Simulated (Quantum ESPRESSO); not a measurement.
# MnSb: orders under volume

Aim: follow moments and order energies of MnSb with volume.

Main program and level: Quantum ESPRESSO 7.5; PBE; plane waves with GBRV 1.5 PBE potentials, no spin-orbit coupling.

## Step 1: The starting structure

Symmetry: P6_3/mmc, No. 194, hexagonal system. The conventional cell has a = 4.128 Å, b = 4.128 Å, c = 5.789 Å, α = 90.00°, β = 90.00°, γ = 120.00°. Mn has 6 Sb at 2.79 Å and 2 Mn at 2.89 Å nearest. Nearest to Sb lie 6 Mn at 2.79 Å. Farther neighbours are not listed.

The lattice constants were typed from memory of published values and not checked against a source.

## Step 2: Volume 0.88, ferro ++

All lengths scale alike; the factor is that of the volume. Atoms keep their fractional places. Seeded atoms are those given a starting moment.

File pw.in:

```
&CONTROL
  calculation = 'scf'
  prefix = 'pwscf'
  outdir = './tmp'
  pseudo_dir = './pseudo'
  disk_io = 'nowf'
  tprnfor = .true.
  tstress = .true.
/
&SYSTEM
  ibrav = 0
  celldm(1) = 8
  nat = 4
  ntyp = 2
  ecutwfc = 40
  ecutrho = 280
  nbnd = 43
  occupations = 'smearing'
  smearing = 'fd'
  degauss = 0.00367493
  nspin = 2
  starting_magnetization(1) = 0.2333
  starting_magnetization(2) = 0
/
&ELECTRONS
  conv_thr = 8d-09
  electron_maxstep = 150
  mixing_beta = 0.3
/
ATOMIC_SPECIES
Mn     54.9380 mn_pbe_v1.5.uspp.F.UPF
Sb    121.7600 sb_pbe_v1.4.uspp.F.UPF
CELL_PARAMETERS alat
   0.9344214358834    0.0000000000000    0.0000000000000
  -0.4672107179429    0.8092327314616    0.0000000000000
   0.0000000000000    0.0000000000000    1.3104083557008
ATOMIC_POSITIONS crystal
Mn      0.0000000000    0.0000000000    0.0000000000
Mn      0.0000000000    0.0000000000    0.5000000000
Sb      0.3333333300    0.6666666700    0.2500000000
Sb      0.6666666700    0.3333333300    0.7500000000
K_POINTS automatic
8 8 8 0 0 0
```

Command:

```sh
$ OMP_NUM_THREADS=1 mpirun -n 4 pw.x -nk 4 -in pw.in > pw.out
```

Log:

```text
Program PWSCF v.7.5 starts

     Message from routine setup:
     using ibrav=0 with symmetry is DISCOURAGED, use correct ibrav instead

     K-points division:     npool     =       4
     Subspace diagonalization in iterative solution of the eigenvalue problem:

     bravais-lattice index     =            0
     lattice parameter (alat)  =       8.0000  a.u.
     unit-cell volume          =     507.3327 (a.u.)^3
     number of atoms/cell      =            4
     number of atomic types    =            2
     number of electrons       =        60.00
     number of Kohn-Sham states=           43
     kinetic-energy cutoff     =      40.0000  Ry
     charge density cutoff     =     280.0000  Ry
     scf convergence threshold =      8.0E-09
     mixing beta               =       0.3000
     number of iterations used =            8  plain     mixing
     Exchange-correlation=  SLA  PW   PBX  PBC
                           (   1   4   3   4   0   0   0)

     celldm(1)=   8.000000  celldm(2)=   0.000000  celldm(3)=   0.000000
     celldm(4)=   0.000000  celldm(5)=   0.000000  celldm(6)=   0.000000

     crystal axes: (cart. coord. in units of alat)
               a(1) = (   0.934421   0.000000   0.000000 )
               a(2) = (  -0.467211   0.809233   0.000000 )
               a(3) = (   0.000000   0.000000   1.310408 )

     reciprocal axes: (cart. coord. in units 2 pi/alat)
               b(1) = (  1.070181  0.617869 -0.000000 )
               b(2) = (  0.000000  1.235738  0.000000 )
               b(3) = (  0.000000 -0.000000  0.763121 )

     PseudoPot. # 1 for Mn read from file:
     mn_pbe_v1.5.uspp.F.UPF
     Pseudo is Ultrasoft + core correction, Zval = 15.0

     PseudoPot. # 2 for Sb read from file:
     sb_pbe_v1.4.uspp.F.UPF
     Pseudo is Ultrasoft + core correction, Zval = 15.0

     atomic species   valence    mass     pseudopotential
     Mn               15.00    54.93800     Mn( 1.00)
     Sb               15.00   121.76000     Sb( 1.00)

     Starting magnetic structure
     atomic species   magnetization
     Mn              0.233
     Sb              0.000

     24 Sym. Ops., with inversion, found (12 have fractional translation)

   Cartesian axes

     site n.     atom                  positions (alat units)
         1        Mn     tau(   1) = (   0.0000000   0.0000000   0.0000000  )
         2        Mn     tau(   2) = (   0.0000000   0.0000000   0.6552042  )
         3        Sb     tau(   3) = (  -0.0000000   0.5394885   0.3276021  )
         4        Sb     tau(   4) = (   0.4672107   0.2697442   0.9828063  )

     number of k points=    50  Fermi-Dirac smearing, width (Ry)=  0.0037
                       cart. coord. in units 2pi/alat
        k(    1) = (   0.0000000   0.0000000   0.0000000), wk =   0.0019531
        k(    2) = (   0.0000000   0.0000000   0.0953901), wk =   0.0039062
        k(    3) = (   0.0000000   0.0000000   0.1907802), wk =   0.0039062
        k(    4) = (   0.0000000   0.0000000   0.2861703), wk =   0.0039062
        k(    5) = (   0.0000000   0.0000000  -0.3815604), wk =   0.0019531
        [... 45 further k-points ...]

     Dense  grid:    40183 G-vectors     FFT dimensions: (  40,  40,  60)

     Smooth grid:    17251 G-vectors     FFT dimensions: (  32,  32,  48)

     Check: negative core charge=   -0.000031
     Generating pointlists ...
     new r_m :   0.2604 (alat units)  2.0828 (a.u.) for type    1
     new r_m :   0.2604 (alat units)  2.0828 (a.u.) for type    2

     Initial potential from superposition of free atoms

     starting charge      56.9998, renormalised to      60.0000
     Starting wfcs are   44 randomized atomic wfcs

     Self-consistent Calculation

     iteration #  1     ecut=    40.00 Ry     beta= 0.30
     Davidson diagonalization with overlap
     ethr =  1.00E-02,  avg # of iterations =  5.8

     total energy              =    -790.04455759 Ry
     estimated scf accuracy    <       9.36054091 Ry

     total magnetization       =     4.28 Bohr mag/cell
     absolute magnetization    =     4.58 Bohr mag/cell

     iteration #  2     ecut=    40.00 Ry     beta= 0.30
     Davidson diagonalization with overlap
     ethr =  1.00E-02,  avg # of iterations =  3.1

     total energy              =    -791.09995053 Ry
     estimated scf accuracy    <       8.68826190 Ry

     total magnetization       =     2.84 Bohr mag/cell
     absolute magnetization    =     3.59 Bohr mag/cell

     [... further iterations left out ...]

     iteration # 13     ecut=    40.00 Ry     beta= 0.30
     Davidson diagonalization with overlap
     ethr =  1.13E-10,  avg # of iterations =  2.1

     total energy              =    -792.31740689 Ry
     estimated scf accuracy    <          9.2E-09 Ry

     total magnetization       =     5.82 Bohr mag/cell
     absolute magnetization    =     6.56 Bohr mag/cell

     iteration # 14     ecut=    40.00 Ry     beta= 0.30
     Davidson diagonalization with overlap
     ethr =  1.54E-11,  avg # of iterations =  1.6

     Magnetic moment per site  (integrated on atomic sphere of radius R)
     atom   1 (R=0.260)  charge= 13.6646  magn=  2.9525
     atom   2 (R=0.260)  charge= 13.6646  magn=  2.9525
     atom   3 (R=0.260)  charge= 12.2178  magn= -0.0980
     atom   4 (R=0.260)  charge= 12.2178  magn= -0.0980

     End of self-consistent calculation

     Number of k-points >= 100: set verbosity='high' to print the bands.

     the Fermi energy is    14.4777 ev

!    total energy              =    -792.31740692 Ry
     estimated scf accuracy    <          1.2E-09 Ry
     smearing contrib. (-TS)   =      -0.00153918 Ry
     internal energy E=F+TS    =    -792.31586774 Ry

     The total energy is F=E-TS. E is the sum of the following terms:
     one-electron contribution =    -363.24234098 Ry
     hartree contribution      =     216.01075320 Ry
     xc contribution           =    -141.69632081 Ry
     ewald contribution        =    -503.38795913 Ry

     total magnetization       =     5.82 Bohr mag/cell
     absolute magnetization    =     6.56 Bohr mag/cell

     convergence has been achieved in  14 iterations

     Forces acting on atoms (cartesian axes, Ry/au):

     atom    1 type  1   force =     0.00000000   -0.00000000   -0.00000000
     atom    2 type  1   force =     0.00000000    0.00000000   -0.00000000
     atom    3 type  2   force =    -0.00000000   -0.00000000    0.00000000
     atom    4 type  2   force =    -0.00000000   -0.00000000    0.00000000

     Total force =     0.000000     Total SCF correction =     0.000000

     Computing stress (Cartesian axis) and pressure

          total   stress  (Ry/bohr**3)                   (kbar)     P=       56.82
   0.00042197   0.00000000   0.00000000           62.07        0.00        0.00
   0.00000000   0.00042197   0.00000000            0.00       62.07        0.00
   0.00000000   0.00000000   0.00031475            0.00        0.00       46.30

=------------------------------------------------------------------------------=
   JOB DONE.
=------------------------------------------------------------------------------=
```

Elapsed: 59 s, on 4 MPI ranks of Intel Xeon at 2.70GHz, shared host; peak memory 0.58 GiB; 3.9 min of CPU time.

Spin moment in the atom's sphere by atom:

```tsv
atom	spin moment in the atom's sphere (μB)
Mn1	2.95
Mn2	2.95
Sb3	-0.10
Sb4	-0.10
```

Numbers from this step:

```
smearing term TS       : 0.02094 eV
pressure               : 5.682 GPa
magnetization          : 5.819 μB
absolute magnetization : 6.563 μB
final state            : ferromagnetic
```

## Step 3: Volume 0.88, antiferro +-

pw.in: that of step 2 with these lines changed.

```diff
@@ -13,6 +13,6 @@
   nat = 4
-  ntyp = 2
+  ntyp = 3
   ecutwfc = 40
   ecutrho = 280
-  nbnd = 43
+  nbnd = 39
   occupations = 'smearing'
@@ -22,3 +22,4 @@
   starting_magnetization(1) = 0.2333
-  starting_magnetization(2) = 0
+  starting_magnetization(2) = -0.2333
+  starting_magnetization(3) = 0
 /
@@ -30,3 +31,4 @@
 ATOMIC_SPECIES
-Mn     54.9380 mn_pbe_v1.5.uspp.F.UPF
+Mn1    54.9380 mn_pbe_v1.5.uspp.F.UPF
+Mn2    54.9380 mn_pbe_v1.5.uspp.F.UPF
 Sb    121.7600 sb_pbe_v1.4.uspp.F.UPF
@@ -37,4 +39,4 @@
 ATOMIC_POSITIONS crystal
-Mn      0.0000000000    0.0000000000    0.0000000000
-Mn      0.0000000000    0.0000000000    0.5000000000
+Mn1     0.0000000000    0.0000000000    0.0000000000
+Mn2     0.0000000000    0.0000000000    0.5000000000
 Sb      0.3333333300    0.6666666700    0.2500000000
```

Log:

```text
     [... lines left out ...]
Program PWSCF v.7.5 starts
     [... lines left out ...]
     number of atoms/cell      =            4
     [... lines left out ...]
     number of electrons       =        60.00
     number of Kohn-Sham states=           39
     kinetic-energy cutoff     =      40.0000  Ry
     charge density cutoff     =     280.0000  Ry
     scf convergence threshold =      8.0E-09
     [... lines left out ...]
     12 Sym. Ops., with inversion, found
     [... lines left out ...]
     number of k points=    65  Fermi-Dirac smearing, width (Ry)=  0.0037
     [... lines left out ...]
     iteration # 16     ecut=    40.00 Ry     beta= 0.30
     [... lines left out ...]
     Magnetic moment per site  (integrated on atomic sphere of radius R)
     atom   1 (R=0.260)  charge= 13.6686  magn=  2.8581
     atom   2 (R=0.260)  charge= 13.6686  magn= -2.8591
     atom   3 (R=0.260)  charge= 12.2153  magn= -0.0000
     atom   4 (R=0.260)  charge= 12.2153  magn= -0.0000
     [... lines left out ...]
     the Fermi energy is    14.3907 ev
!    total energy              =    -792.30259836 Ry
     estimated scf accuracy    <          1.6E-09 Ry
     smearing contrib. (-TS)   =      -0.00278147 Ry
     [... lines left out ...]
     total magnetization       =    -0.00 Bohr mag/cell
     absolute magnetization    =     6.26 Bohr mag/cell
     convergence has been achieved in  16 iterations
     [... lines left out ...]
     Total force =     0.000062     Total SCF correction =     0.000054
     [... lines left out ...]
          total   stress  (Ry/bohr**3)                   (kbar)     P=       54.31
     [... lines left out ...]
```

Elapsed: 82 s, on 4 MPI ranks; peak memory 0.61 GiB.

Spin moment in the atom's sphere by atom:

```tsv
atom	spin moment in the atom's sphere (μB)
Mn1	2.86
Mn2	-2.86
Sb3	0.00
Sb4	0.00
```

Numbers from this step:

* smearing term TS: 0.03784 eV
* pressure: 5.431 GPa
* magnetization: 0 μB
* absolute magnetization: 6.265 μB
* final state: antiferromagnetic

## Step 4: Volume 0.88, no spin polarisation

pw.in: that of step 3 with these lines changed.

```diff
@@ -13,3 +13,3 @@
   nat = 4
-  ntyp = 3
+  ntyp = 2
   ecutwfc = 40
@@ -20,6 +20,2 @@
   degauss = 0.00367493
-  nspin = 2
-  starting_magnetization(1) = 0.2333
-  starting_magnetization(2) = -0.2333
-  starting_magnetization(3) = 0
 /
@@ -31,4 +27,3 @@
 ATOMIC_SPECIES
-Mn1    54.9380 mn_pbe_v1.5.uspp.F.UPF
-Mn2    54.9380 mn_pbe_v1.5.uspp.F.UPF
+Mn     54.9380 mn_pbe_v1.5.uspp.F.UPF
 Sb    121.7600 sb_pbe_v1.4.uspp.F.UPF
@@ -39,4 +34,4 @@
 ATOMIC_POSITIONS crystal
-Mn1     0.0000000000    0.0000000000    0.0000000000
-Mn2     0.0000000000    0.0000000000    0.5000000000
+Mn      0.0000000000    0.0000000000    0.0000000000
+Mn      0.0000000000    0.0000000000    0.5000000000
 Sb      0.3333333300    0.6666666700    0.2500000000
```

Log:

```text
     [... lines left out ...]
Program PWSCF v.7.5 starts
     [... lines left out ...]
     number of atoms/cell      =            4
     [... lines left out ...]
     number of electrons       =        60.00
     number of Kohn-Sham states=           39
     kinetic-energy cutoff     =      40.0000  Ry
     charge density cutoff     =     280.0000  Ry
     scf convergence threshold =      8.0E-09
     [... lines left out ...]
     24 Sym. Ops., with inversion, found (12 have fractional translation)
     [... lines left out ...]
     number of k points=    50  Fermi-Dirac smearing, width (Ry)=  0.0037
     [... lines left out ...]
     iteration # 12     ecut=    40.00 Ry     beta= 0.30
     [... lines left out ...]
     the Fermi energy is    13.9339 ev
!    total energy              =    -792.22999942 Ry
     estimated scf accuracy    <          5.5E-09 Ry
     smearing contrib. (-TS)   =      -0.00562570 Ry
     [... lines left out ...]
     convergence has been achieved in  12 iterations
     [... lines left out ...]
     Total force =     0.000000     Total SCF correction =     0.000000
     [... lines left out ...]
          total   stress  (Ry/bohr**3)                   (kbar)     P=      -66.16
     [... lines left out ...]
```

It took 28 s on 4 MPI ranks; peak memory 0.46 GiB.

Numbers from this step:

```yaml
smearing_term_ts: 0.07654 eV
pressure: -6.616 GPa
final_state: non-magnetic (no spin polarisation)
```

## Step 5: Volume 1.12, ferro ++

pw.in: that of step 4 with these lines changed.

```diff
@@ -16,3 +16,3 @@
   ecutrho = 280
-  nbnd = 39
+  nbnd = 43
   occupations = 'smearing'
@@ -20,2 +20,5 @@
   degauss = 0.00367493
+  nspin = 2
+  starting_magnetization(1) = 0.2333
+  starting_magnetization(2) = 0
 /
@@ -30,5 +33,5 @@
 CELL_PARAMETERS alat
-   0.9344214358834    0.0000000000000    0.0000000000000
-  -0.4672107179429    0.8092327314616    0.0000000000000
-   0.0000000000000    0.0000000000000    1.3104083557008
+   1.0126388292437    0.0000000000000    0.0000000000000
+  -0.5063194146207    0.8769709836533    0.0000000000000
+   0.0000000000000    0.0000000000000    1.4200983969201
 ATOMIC_POSITIONS crystal
```

Log:

```text
     [... lines left out ...]
Program PWSCF v.7.5 starts
     [... lines left out ...]
     number of atoms/cell      =            4
     [... lines left out ...]
     number of electrons       =        60.00
     number of Kohn-Sham states=           43
     kinetic-energy cutoff     =      40.0000  Ry
     charge density cutoff     =     280.0000  Ry
     scf convergence threshold =      8.0E-09
     [... lines left out ...]
     24 Sym. Ops., with inversion, found (12 have fractional translation)
     [... lines left out ...]
     number of k points=    50  Fermi-Dirac smearing, width (Ry)=  0.0037
     [... lines left out ...]
     iteration # 13     ecut=    40.00 Ry     beta= 0.30
     [... lines left out ...]
     Magnetic moment per site  (integrated on atomic sphere of radius R)
     atom   1 (R=0.282)  charge= 13.7449  magn=  3.7706
     atom   2 (R=0.282)  charge= 13.7449  magn=  3.7706
     atom   3 (R=0.282)  charge= 12.6737  magn= -0.1532
     atom   4 (R=0.282)  charge= 12.6737  magn= -0.1532
     [... lines left out ...]
     the Fermi energy is    10.5586 ev
!    total energy              =    -792.30095680 Ry
     estimated scf accuracy    <          4.8E-09 Ry
     smearing contrib. (-TS)   =      -0.00130651 Ry
     [... lines left out ...]
     total magnetization       =     7.30 Bohr mag/cell
     absolute magnetization    =     8.32 Bohr mag/cell
     convergence has been achieved in  13 iterations
     [... lines left out ...]
     Total force =     0.000000     Total SCF correction =     0.000000
     [... lines left out ...]
          total   stress  (Ry/bohr**3)                   (kbar)     P=      -67.57
     [... lines left out ...]
```

Run time: 69 s. Hardware: 4 MPI ranks; peak memory 0.65 GiB.

Numbers from this step:

```yaml
smearing_term_ts: 0.01778 eV
pressure: -6.757 GPa
magnetization: 7.297 μB
absolute_magnetization: 8.318 μB
final_state: ferromagnetic
largest_moment: 3.771 μB
```

## Step 6: Trends

The runs not shown differ from these in the moved quantity alone.

States, by row:

```tsv
volume	ferro ++	antiferro +-	no spin polarisation
0.88	ferromagnetic	antiferromagnetic	non-magnetic
0.91	ferromagnetic	antiferromagnetic	non-magnetic
0.94	ferromagnetic	antiferromagnetic	non-magnetic
0.97	ferromagnetic	antiferromagnetic	non-magnetic
1	ferromagnetic	antiferromagnetic	non-magnetic
1.03	ferromagnetic	antiferromagnetic	non-magnetic
1.06	ferromagnetic	antiferromagnetic	non-magnetic
1.09	ferromagnetic	antiferromagnetic	non-magnetic
1.12	ferromagnetic	antiferromagnetic	non-magnetic
```

Largest site moment against volume:

```tsv
volume (factor)	ferro ++ (μB)	antiferro +- (μB)
0.8800	2.95	2.86
0.9100	3.09	3.02
0.9400	3.24	3.15
0.9700	3.34	3.27
1.0000	3.44	3.38
1.0300	3.52	3.48
1.0600	3.61	3.57
1.0900	3.70	3.65
1.1200	3.77	3.72
```

Energy less that of the parallel start against volume; values in meV a seeded atom:

```tsv
volume (factor)	antiferro +-	no spin polarisation
0.8800	101	595
0.9100	102	694
0.9400	105	798
0.9700	109	904
1.0000	113	1010
1.0300	116	1114
1.0600	118	1217
1.0900	122	1319
1.1200	125	1419
```

Energy over the lowest against volume; values in meV an atom:

```tsv
volume (factor)	ferro ++	antiferro +-	no spin polarisation
0.8800	27.0	77.4	324
0.9100	9.71	60.8	357
0.9400	1.10	53.7	400
0.9700	0	54.7	452
1.0000	6.24	62.6	511
1.0300	18.7	76.5	576
1.0600	36.3	95.4	645
1.0900	57.9	119	717
1.1200	83.0	145	793
```

## Step 7: What came out

```yaml
moment_parallel_start: 2.95 to 3.77 μB
states_met_from_these_starts: antiferromagnetic and ferromagnetic
```

**Reading.** The moment of the parallel start goes from 2.95 μB at 0.88 to 3.77 μB at 1.12. The net moment of the cell goes from 5.82 to 7.30 μB. The radius of the spheres follows the nearest distance, so part of the change of the site moments is the spheres'. The largest moment of the start antiferro +- lies between 2.86 and 3.72 μB. The start antiferro +- lies over the parallel one at every finished point, by 101 to 125 meV a seeded atom.

[Logs and program files are shortened in this print: banners, set-up blocks, solver, clock and traceback lines can be left out without a mark of their own.]

[Logs are printed without paths, hosts, clocks, repeated set-up lines and the standing remarks that a program may print on its own settings, such as how far it seeks lower states.]

[Hosts, paths, dates, database ids (printed as entryN), source tags and the programs' standing remarks are cut or masked in the printed files.]

[Where a cell is said to come from a database of computed structures, the database is the Materials Project.]
